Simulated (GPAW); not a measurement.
# A GW run on CdBr2 (2H monolayer) in GPAW, with inputs changed

Aim: change inputs of a GW run on CdBr2 (2H monolayer) and see what moves.

Main program and level: GPAW 26.7.0; LDA and many-body steps on it, plane waves.

## Step 1: The starting structure

The cell holds 3 atoms: 1 Cd and 2 Br. Its edges and angles: a = 3.761 Å, b = 3.761 Å, c = 14.400 Å, α = 90.0°, β = 90.0°, γ = 120.0°. Vacuum lies along c.

Structure file:

```xyz
3
Lattice="3.7614 0.0000 0.0000 -1.8807 3.2575 0.0000 0.0000 0.0000 14.4000" Properties=species:S:1:pos:R:3
Cd    0.0000    2.1717    7.2000
Br    1.8807    1.0858    8.9052
Br    1.8807    1.0858    5.4948
```

The structure was relaxed with LDA. The runs that relaxed it are not among those shown.

## Step 2: Base

This step: GPAW 26.7.0; G0W0 on LDA, plane waves, PAW.

Now the one-shot GW correction: screening in the RPA, then the self-energy of the levels asked for.

run.py

```python
import json
import numpy as np
from gpaw.mpi import world
from gpaw.response.g0w0 import G0W0

gw = G0W0('full.gpw',
    filename='gw',
    kpts=[0],
    bands=(11, 15),
    ecut=24,
    nbands=47,
    truncation='2D',
    integrate_gamma='sphere',
    q0_correction=True,
    frequencies={'type': 'nonlinear', 'domega0': 0.15, 'omega2': 15.0},
    eta=0.1,
    nblocksmax=True)
gw.calculate()
res = {mode: {k: v for k, v in r.items() if k != 'sigma_eskwn'}
       for mode, r in gw.all_results.items()}

if world.rank == 0:
    with open('result.json', 'w') as f:
        json.dump(res, f, default=lambda x: x.tolist())
```

Launch:

```bash
$ mpirun -n 8 gpaw python run.py
```

Numbers of over 12 decimals in the logs are rounded to 6 here.

Output:

```text
Using integrator: PointIntegrator
NonLinearFrequencyDescriptor(from 0.000 to 36.995 eV, 123 points)
Nonperiodic BCs:  [False False  True]
Using integrator: PointIntegrator
NonLinearFrequencyDescriptor(from 0.000 to 36.995 eV, 123 points)
Nonperiodic BCs:  [False False  True]
Applying analytical 2D correction to W:
    Evaluating Gamma point contribution to W on a 17x17x1 grid
  ___  _ _ _
 |   || | | |
 | | || | | |
 |__ ||_____|
 |___|

BZ k-points: Symmetries present (total): 12

  [... matrices ...]
81 k-points: 9 x 9 x 1 Monkhorst-Pack grid
12 k-points in the irreducible part of the Brillouin zone
       k-points in crystal coordinates                weights
   0:     0.00000000    0.00000000    0.00000000          1/81
   1:     0.11111111    0.00000000    0.00000000          6/81
   2:     0.22222222   -0.11111111    0.00000000          6/81
   3:     0.22222222    0.00000000    0.00000000          6/81
   4:     0.33333333   -0.11111111    0.00000000         12/81
   5:     0.33333333    0.00000000    0.00000000          6/81
   6:     0.33333333    0.33333333    0.00000000          2/81
   7:     0.44444444   -0.22222222    0.00000000          6/81
   8:     0.44444444   -0.11111111    0.00000000         12/81
   9:     0.44444444    0.00000000    0.00000000          6/81
          ...
  11:     0.44444444    0.44444444    0.00000000          6/81

Distributing spins, k-points and bands (1 x 1 x 4) over 2 processes
Number of blocks: 4

Quasi particle states:
k-points (IBZ indices): [0]
Band range: (11, 15)
  [... matrices ...]
Computational parameters:
Plane wave cut-off: 24 eV
Number of bands: 47
Coulomb cutoff: 2D
Broadening: 0.1 eV

fxc modes: GW
Kernel: RPA
Using full-frequency real axis integration
Summing all q:

Calculating screened Coulomb potential
2D Coulomb truncation
NonLinearFrequencyDescriptor(from 0.000 to 36.995 eV, 123 points)
Removing empty qpoint cache files...

Calculating chi0 body with:
    Ground state adapter containing:
    Number of spins: 1
    Number of kpoints: 81
    Number of irreducible kpoints: 12
    Number of completely occupied states: 13
    Number of partially occupied states: 13
    Occupied states memory: 5.712890625 M / cpu

    Linear response parametrization:
    q_c: [0.0, 0.0, 0.0]
    Number of frequency points: 123
    Planewave cutoff: 24.0
    Number of bands: 47
    Number of planewaves: 53
    Broadening (eta): 0.1
    comm.size: 8
    kncomm.size: 2
    blockcomm.size: 4

    Memory estimate of potentially large arrays:
        chi0_wGG: 1.318005 M / cpu
Integrating chi0 body.

Symmetries of q_c:
    Direct symmetries (Uq -> q): 12
    Indirect symmetries (TUq -> q): 12
In total 24 allowed symmetries.

  [... matrices ...]
12 groups of equivalent kpoints. 85.185185% reduction.

Integral kind: spectral function
Integrating chi0 head and wings.

Symmetries of q_c:
    Direct symmetries (Uq -> q): 12
    Indirect symmetries (TUq -> q): 12
In total 24 allowed symmetries.

  [... matrices ...]
12 groups of equivalent kpoints. 85.185185% reduction.

Integral kind: spectral function wings

Calculating chi0 body with:
    Ground state adapter containing:
    Number of spins: 1
    Number of kpoints: 81
    Number of irreducible kpoints: 12
    Number of completely occupied states: 13
    Number of partially occupied states: 13
    Occupied states memory: 5.712890625 M / cpu

[... the further q-points ...]

Results:
f:      Occupation numbers
eps:     KS-eigenvalues [eV]
vxc:     KS vxc [eV]
exx:     Exact exchange [eV]
sigma:   Self-energies [eV]
dsigma:  Self-energy derivatives
Z:       Renormalization factors
qp:      QP-energies [eV]

k-point 0 (0): (0.000, 0.000, 0.000)                GW
band       f     eps     vxc     exx   sigma  dsigma       Z      qp
                                                                   GW
  11   1.000  -2.868 -17.565 -20.632   2.484  -0.263   0.792  -3.330
  12   1.000  -2.868 -17.565 -20.632   2.484  -0.263   0.792  -3.330
  13   0.000  -0.301 -13.721  -9.536  -1.804  -0.202   0.832   1.680
  14   0.000   2.725 -10.264  -5.835  -2.296  -0.201   0.833   4.501
```

Wall time 42 s (8 MPI ranks of Arm Neoverse V1, shared host); peak memory 2.4 GiB.

Numbers from this step:

| Property | Result |
| --- | --- |
| G0W0 gap on the points computed | 5.010 eV |
| least direct G0W0 gap on the computed points | 5.010 eV |
| Z at the valence top | 0.7918 |
| Z at the conduction bottom | 0.8322 |
| starting gap on the mesh | 2.567 eV |
| k of the valence top | 0, 0, 0 |
| k of the conduction bottom | 0, 0, 0 |

The gap on the mesh goes from 2.57 eV to 5.01 eV, a correction of +2.44 eV.

## Step 3: Bands and relbands together

Edit run.py of step 2 so:

```diff
@@ -9,4 +9,4 @@
     bands=(11, 15),
-    ecut=24,
-    nbands=47,
+    ecut=32,
+    nbands=72,
     truncation='2D',
@@ -16,3 +16,4 @@
     eta=0.1,
-    nblocksmax=True)
+    nblocksmax=True,
+    relbands=(-1, 1))
 gw.calculate()
```

Launch:

```bash
$ mpirun -n 8 gpaw python run.py
```

Output:

```text
Using integrator: PointIntegrator
NonLinearFrequencyDescriptor(from 0.000 to 45.173 eV, 135 points)
Nonperiodic BCs:  [False False  True]
Using integrator: PointIntegrator
NonLinearFrequencyDescriptor(from 0.000 to 45.173 eV, 135 points)
Nonperiodic BCs:  [False False  True]

--- the script ended with ---
ValueError: Use bands or relbands!
```

The job ended after 13 s (8 MPI ranks; peak memory 1.3 GiB).

The run stopped with an error after 13 s.

The program's words: ValueError: Use bands or relbands!

The fault put into this input: bands and relbands together.

## Step 4: Side by side

Times are wall times on 8 MPI ranks of Arm Neoverse V1, shared host, good to a factor of about two.

```
 run   mesh  bands  screening cutoff (eV)  DFT gap (eV)  gap on the mesh (eV)  direct (eV)  time
base  9×9×1     47                     24         2.567                 5.010        5.010  42 s
```

## Step 5: Summary of results

| Property | Result |
| --- | --- |
| base | 5.010 eV |
| known limits | not at the basis limit; no spin-orbit coupling |

**Reading.** Bands and cutoff are finite, so the gap is not at the basis limit. The miss can reach some tenths of an eV and take either sign; the mesh is an error of its own. These stock PAW sets were not made for GW; the filled d or f shell of Br lies in the frozen core, which bears on start and correction. In the G0W0 run levels were corrected at 1 k point alone, so a gap called «on the mesh» is the least over those, and an edge elsewhere would be missed. Mesh or cutoff lie under what a gap needs, so these runs test behaviour and cost; their gaps are not to be quoted. The many-body steps are scalar-relativistic: spin-orbit coupling is not in them.

[Paths, hosts, dates, memory and timing lines, banners, echoed tables and standing remarks are left out of the program output.]

[Logs are printed without paths, hosts, clocks, repeated set-up lines and the standing remarks that a program may print on its own settings, such as how far it seeks lower states.]

[Runs of the session that timed out or met a known fault of the program may be left out.]

[Hosts, paths, dates, database ids (printed as entryN), source tags and the programs' standing remarks are cut or masked in the printed files.]
